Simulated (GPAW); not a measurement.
# 1T-PbSTe monolayer: simulated STM images, part 2 of 2

Aim: Tersoff-Hamann images of 1T-PbSTe monolayer at several biases.

GPAW 26.7.0; GPAW, PAW setups; layer in a repeated cell with vacuum, relaxation of atoms and in-plane cell (the session's first sound run).

So far. Step 2 (Relaxation): The relaxation lowered the energy of the cell by 2.90 eV (energies extrapolated to zero smearing; the optimiser's log prints free energies). The largest force left on a free atom is 0.010 eV/Å.

## 3. Plane waves, PBE

With the geometry fixed, the planar mean of the potential gives the vacuum level on each side.

This step: GPAW, PAW setups; slab in vacuum (GPAW 26.7.0).

The cell differs from the one that the last finished run ended in (c 18.833 → 20.050 Å).

Contents of run.py:

```python
import json
import numpy as np
from ase import Atoms
from ase.dft.stm import STM
from gpaw import GPAW, PW

slab = Atoms(
    ['Te', 'Pb', 'S'],
    positions=[
        [1.90486, 1.09977, 8.00000],
        [-0.00000, -0.00000, 10.51605],
        [0.00000, 2.19954, 12.05048]],
    cell=[[3.80971, 0.0, 0.0], [-1.90486, 3.29931, 0.0], [0.0, 0.0, 20.0505]],
    pbc=[True, True, False])

slab.calc = GPAW(mode=PW(400), xc='PBE', kpts={'size': (9, 9, 1), 'gamma': True},
                 occupations={'name': 'fermi-dirac', 'width': 0.05}, nbands='200%',
                 convergence={'density': 1e-05}, maxiter=200,
                 poissonsolver={'dipolelayer': 'xy'},
                 symmetry={'tolerance': 1e-3}, txt='slab.txt')
result = {}
energy = slab.get_potential_energy()
fermi = slab.calc.get_fermi_level()
v = slab.calc.get_electrostatic_potential().mean((0, 1)) - fermi
n = slab.calc.get_pseudo_density().mean((0, 1))
L = slab.cell[2, 2]
z = np.arange(len(v)) * L / len(v)
low, high = slab.positions[:, 2].min(), slab.positions[:, 2].max()
below, above = np.interp([low - 5.8, high + 5.8], z, v)
slopes = [np.interp(x, z, np.gradient(v, z)) for x in (low - 5.8, high + 5.8)]
eps = np.array([[slab.calc.get_eigenvalues(k, s) for k in range(len(slab.calc.get_ibz_k_points()))]
                for s in range(slab.calc.get_number_of_spins())]) - fermi
top, bottom = eps[eps < 0].max(), eps[eps > 0].min()
dipole = slab.get_dipole_moment()[2]
print(f'energy {energy:.4f} eV, Fermi level {fermi:.4f} eV, dipole {dipole:.5f} e A')
print(f'potential 5.8 A off the faces, from the Fermi level: lower {below:.4f} eV, upper {above:.4f} eV')
print(f'slope of the potential there: lower {slopes[0]:.5f}, upper {slopes[1]:.5f} eV/A')
print(f'nearest levels on the mesh: {top:.4f} and {bottom:.4f} eV')
print('magnetic moment', round(slab.get_magnetic_moment(), 3))
result.update(energy=energy, fermi=fermi, dipole=dipole, below=below, above=above, slopes=slopes, edges=[top, bottom],
              z=z.tolist(), v=v.tolist(), n=n.tolist(), positions=slab.positions.tolist(),
              forces=slab.get_forces(apply_constraint=False).tolist(), moments=slab.get_magnetic_moments().tolist())

# Images need the states of the whole zone, up to time reversal
slab.calc = slab.calc.fixed_density(symmetry={'point_group': False}, txt='states.txt', nbands='290%',
                                    convergence={'bands': 'CBM+1.3'})
stm = STM(slab)
result['stm'] = []
for bias in [-1.0, 1.0]:
    height = high + 3.0
    current = stm.get_averaged_current(bias, height)
    x, y, h = stm.scan(bias, current)
    i, f = divmod(height / L * stm.ldos.shape[2], 1)
    I = abs((1 - f) * stm.ldos[:, :, int(i)] + f * stm.ldos[:, :, int(i) + 1])
    print(f'bias {bias} V: mean current at 3.0 A {current:.4e}, corrugation {np.ptp(h):.4f} A')
    result['stm'].append(dict(bias=bias, current=current, h=(h - high).tolist(), I=I.tolist()))
json.dump(result, open('result.json', 'w'))
```

On the command line:

```sh
> OMP_NUM_THREADS=1 OPENBLAS_NUM_THREADS=1 python run.py
```

Log:

```text
energy -10.7720 eV, Fermi level -1.8666 eV, dipole -0.05027 e A
potential 5.8 A off the faces, from the Fermi level: lower 5.2551 eV, upper 5.9745 eV
slope of the potential there: lower 0.00003, upper -0.00007 eV/A
nearest levels on the mesh: -0.1370 and 0.0138 eV
magnetic moment 0.0
bias -1.0 V: mean current at 3.0 A 1.1272e-05, corrugation 0.4695 A
bias 1.0 V: mean current at 3.0 A 3.0620e-05, corrugation 0.5094 A
```

Elapsed: 1.9 min, on 1 thread of Arm Neoverse V1, shared host; peak memory 0.4 GiB.

Numbers from this step:

```yaml
dipole_along_the_normal: -0.05027 e·Å
levels_nearest_the_fermi_level_on_the_mesh: -0.1370, 0.01379 eV from the Fermi level
upper_work_function: 5.975 eV
lower_work_function: 5.255 eV
corrugation_minus_1: 0.4695 Å
corrugation_1: 0.5094 Å
```

The electrostatic potential energy of an electron (without an applied field's), less the Fermi level, planar mean by z:

z (Å), electrostatic potential energy of an electron (without an applied field's), less the Fermi level, planar mean (eV) and a bar from the least value:
```
      0.0        5.6 ##############################
      0.5        5.3 #############################
      1.0        5.3 #############################
      1.5        5.3 #############################
      2.0        5.3 #############################
      2.5        5.3 #############################
      3.0        5.3 #############################
      3.5        5.3 #############################
      4.0        5.3 #############################
      4.5        5.3 #############################
      5.0        5.2 #############################
      5.5        5.2 #############################
      6.0        5.0 #############################
      6.5        4.4 ############################
      7.0        1.8 #########################
      7.5       -6.8 ##############
      8.0      -16.8 #
      8.5       -7.2 #############
      9.0        0.6 #######################
      9.5        0.5 #######################
     10.0       -7.5 #############
     10.5      -17.5 
     11.0       -9.0 ###########
     11.5       -4.3 #################
     12.0      -11.6 ########
     12.5       -2.2 ####################
     13.0        4.1 ############################
     13.5        5.6 ##############################
     14.0        5.9 ##############################
     14.5        6.0 ##############################
     15.0        6.0 ##############################
     15.5        6.0 ##############################
     16.0        6.0 ##############################
     16.5        6.0 ##############################
     17.0        6.0 ##############################
     17.5        6.0 ##############################
     18.0        6.0 ##############################
     18.5        6.0 ##############################
     19.0        6.0 ##############################
     19.5        6.0 ##############################
```

The pseudo valence density, planar mean oscillates, so the rows of the table below give means over windows of 0.5 Å about each position, cut where the curve ends. Its maxima inside the range that stand out by 2 % of the span (Å: e/Å³): 7.52: 0.257, 8.56: 0.264, 10.44: 0.992. Its minima: 7.94: 0.0879, 9.19: 0.146.

The pseudo valence density, planar mean by z; means over each step:

z (Å), pseudo valence density, planar mean (e/Å³) and a bar:
```
      4.0      0.000 
      4.5      0.000 
      5.0      0.001 
      5.5      0.003 
      6.0      0.010 
      6.5      0.043 #
      7.0      0.137 #####
      7.5      0.224 ########
      8.0      0.131 ####
      8.5      0.230 ########
      9.0      0.179 ######
      9.5      0.183 ######
     10.0      0.455 ###############
     10.5      0.896 ##############################
     11.0      0.569 ###################
     11.5      0.370 ############
     12.0      0.313 ##########
     12.5      0.257 #########
     13.0      0.103 ###
     13.5      0.025 #
     14.0      0.005 
     14.5      0.001 
     15.0      0.000 
     15.5      0.000
```

Tip height over the top atom over a1 and a2. Sample bias -1 V, constant current at the mean current 3.0 Å over the top atom.

Values in Å, 12 rows by 16 columns, each cell a mean:
```
2.77 2.82 2.89 2.96 3.02 3.07 3.11 3.12 3.12 3.10 3.06 3.00 2.94 2.87 2.80 2.76
2.84 2.91 2.98 3.05 3.10 3.14 3.16 3.17 3.15 3.13 3.08 3.01 2.94 2.87 2.81 2.79
2.94 3.00 3.08 3.13 3.17 3.19 3.20 3.19 3.17 3.13 3.08 3.00 2.94 2.88 2.85 2.87
2.99 3.07 3.13 3.17 3.19 3.20 3.20 3.19 3.16 3.12 3.05 2.98 2.92 2.88 2.88 2.93
3.05 3.11 3.16 3.18 3.20 3.20 3.19 3.17 3.13 3.07 3.00 2.94 2.90 2.89 2.92 2.97
3.07 3.12 3.15 3.17 3.18 3.17 3.16 3.13 3.07 3.01 2.95 2.91 2.88 2.90 2.94 2.99
3.06 3.09 3.12 3.13 3.13 3.11 3.08 3.04 2.98 2.93 2.89 2.86 2.87 2.90 2.95 2.99
3.01 3.04 3.06 3.06 3.05 3.03 3.00 2.96 2.92 2.88 2.85 2.84 2.86 2.90 2.94 2.98
2.94 2.95 2.96 2.95 2.95 2.93 2.91 2.90 2.88 2.86 2.86 2.86 2.87 2.89 2.91 2.93
2.87 2.87 2.87 2.88 2.88 2.88 2.89 2.89 2.90 2.90 2.90 2.90 2.89 2.88 2.88 2.87
2.78 2.77 2.79 2.82 2.86 2.90 2.93 2.96 2.97 2.97 2.96 2.94 2.91 2.87 2.83 2.80
2.74 2.76 2.80 2.86 2.92 2.97 3.01 3.03 3.04 3.04 3.01 2.97 2.93 2.87 2.81 2.76
```
Columns: a1 from 0 to 0.944; rows upwards: a2 from 0 to 0.944.

Local density of states summed over the bias window over a1 and a2. Sample bias -1 V, constant height 3.0 Å over the top atom.

Ten even steps from '0' (0.52 × 1e-5 arbitrary) to '9' (2.20 × 1e-5 arbitrary):
```
001123455554321100
011345677765431100
113456788765431100
124578898875421101
235689999865321111
346789998764321112
457899998754321123
457889887543211123
457788775432111123
456676654321111123
445555443211111123
334443332111111123
223322221111111122
111111111111111111
111111111111111111
000001122222221100
000011233333321100
000112344444321100
```
Columns: a1 from 0 to 0.944; rows upwards: a2 from 0 to 0.944.

Tip height over the top atom over a1 and a2. Sample bias 1 V, constant current at the mean current 3.0 Å over the top atom.

Ten even steps from '_' (2.72 Å) to '@' (3.23 Å):
```
__..::--==++**########**++==--::..__
..::--++**####%%%%%%####**++--::..__
::--++**##%%%%@@@@%%%%##**++--::....
--==**##%%%%@@@@@@%%%%##**==--::..::
==++##%%%%@@@@@@@@%%%%##++==--::::--
++**##%%@@@@@@@@@@%%##**++==--::--==
**##%%@@@@@@@@@@@@%%##**==--::::--==
**##%%@@@@@@@@@@%%##**++==--::--==++
**##%%%%%%%%%%%%##**++==--::::--==++
**####%%%%%%####**++==--::::::--==++
****########****++==--::....::--==++
++++******++++====--::......::--====
====++++======----::::....::::----==
--------------::::::::::::::::::----
::::::::::::::::------------::::::::
..........::----==========----::....
______..::--====++++++++====--::..__
____..::--==++**********++==--::..__
```
Columns: a1 from 0 to 0.944; rows upwards: a2 from 0 to 0.944.

Local density of states summed over the bias window over a1 and a2. Sample bias 1 V, constant height 3.0 Å over the top atom.

Values in units of 1e-5 arbitrary, 12 rows by 16 columns, each cell a mean:
```
1.9 2.0 2.4 2.8 3.2 3.6 4.0 4.1 4.1 3.9 3.5 3.1 2.6 2.2 2.0 1.8
2.1 2.4 2.9 3.4 4.0 4.4 4.7 4.8 4.6 4.2 3.7 3.2 2.6 2.2 2.0 1.9
2.6 3.1 3.7 4.3 4.9 5.3 5.4 5.3 4.9 4.3 3.7 3.1 2.6 2.2 2.1 2.2
3.0 3.6 4.2 4.9 5.3 5.6 5.6 5.3 4.8 4.1 3.5 2.9 2.5 2.2 2.2 2.5
3.4 4.0 4.6 5.1 5.4 5.5 5.3 4.9 4.2 3.6 3.0 2.6 2.3 2.2 2.4 2.8
3.5 4.1 4.6 4.9 5.1 5.0 4.7 4.2 3.6 3.1 2.6 2.3 2.2 2.3 2.5 3.0
3.4 3.8 4.1 4.3 4.2 4.0 3.7 3.3 2.9 2.5 2.3 2.1 2.1 2.3 2.6 3.0
3.1 3.4 3.5 3.5 3.5 3.3 3.0 2.7 2.4 2.2 2.1 2.1 2.1 2.3 2.5 2.8
2.6 2.7 2.7 2.7 2.6 2.5 2.4 2.3 2.2 2.1 2.1 2.1 2.2 2.2 2.4 2.5
2.2 2.2 2.2 2.2 2.2 2.2 2.2 2.3 2.3 2.3 2.3 2.3 2.2 2.2 2.2 2.2
1.9 1.9 1.9 2.0 2.2 2.3 2.5 2.7 2.8 2.8 2.7 2.6 2.4 2.2 2.1 1.9
1.8 1.8 2.0 2.2 2.5 2.8 3.0 3.3 3.3 3.3 3.1 2.8 2.5 2.2 2.0 1.8
```
Columns: a1 from 0 to 0.944; rows upwards: a2 from 0 to 0.944.

The potential is flat to 7.4e-5 eV/Å where it is read, so the vacuum is wide enough.

## 4. A changed run

One more run, with changed settings.

run.py, as its differences from that of step 3:

```diff
@@ -3,3 +3,2 @@
 from ase import Atoms
-from ase.dft.stm import STM
 from gpaw import GPAW, PW
@@ -16,4 +15,4 @@
 slab.calc = GPAW(mode=PW(400), xc='PBE', kpts={'size': (9, 9, 1), 'gamma': True},
-                 occupations={'name': 'fermi-dirac', 'width': 0.05}, nbands='200%',
-                 convergence={'density': 1e-05}, maxiter=200,
+                 occupations={'name': 'fermi-dirac', 'width': 0.05}, nbands='100%',
+                 convergence={'density': 1e-05}, maxiter=50,
                  poissonsolver={'dipolelayer': 'xy'},
@@ -42,16 +41,2 @@
               forces=slab.get_forces(apply_constraint=False).tolist(), moments=slab.get_magnetic_moments().tolist())
-
-# Images need the states of the whole zone, up to time reversal
-slab.calc = slab.calc.fixed_density(symmetry={'point_group': False}, txt='states.txt', nbands='290%',
-                                    convergence={'bands': 'CBM+1.3'})
-stm = STM(slab)
-result['stm'] = []
-for bias in [-1.0, 1.0]:
-    height = high + 3.0
-    current = stm.get_averaged_current(bias, height)
-    x, y, h = stm.scan(bias, current)
-    i, f = divmod(height / L * stm.ldos.shape[2], 1)
-    I = abs((1 - f) * stm.ldos[:, :, int(i)] + f * stm.ldos[:, :, int(i) + 1])
-    print(f'bias {bias} V: mean current at 3.0 A {current:.4e}, corrugation {np.ptp(h):.4f} A')
-    result['stm'].append(dict(bias=bias, current=current, h=(h - high).tolist(), I=I.tolist()))
 json.dump(result, open('result.json', 'w'))
```

Log:

```text
ValueError: zero-size array to reduction operation minimum which has no identity
```

The job ended after 39 s (1 thread; peak memory 0.2 GiB).

The run ended with an error.

The program's message: “ValueError: zero-size array to reduction operation minimum which has no identity”

The change that led to it: nbands = "100 % of the filled bands".

## 5. What came out

- work function, upper and lower face: 5.975 and 5.255 eV
- dipole along the normal: -0.0503 e Å
- corrugation at -1 V: 0.470 Å
- corrugation at 1 V: 0.509 Å

The tip height varies by 0.47 to 0.51 Å over the cell, much the same at every bias tried. Negative sample bias images filled states, positive bias empty ones. The two faces differ by 0.72 eV, the step that the slab's dipole makes (e p/(ε0 A) gives 0.72 eV), so the dipole layer is needed. The images are of Tersoff-Hamann type: an s-wave tip, no tip-sample forces, heights closer than in a microscope. The starting lattice was a guess from atomic radii; the relaxation moved it by 4 %. The relaxation of atoms and cell ran in a fully periodic cell without the dipole layer, so the atoms of this polar layer felt a small spurious field. The layer's cell and atoms come from the relaxation; spin-orbit coupling and temperature are left out.

[Logs are printed without paths, hosts, clocks, repeated set-up lines and the standing remarks that a program may print on its own settings, such as how far it seeks lower states.]

[Hosts, paths, dates, database ids (printed as entryN), source tags and the programs' standing remarks are cut or masked in the printed files.]
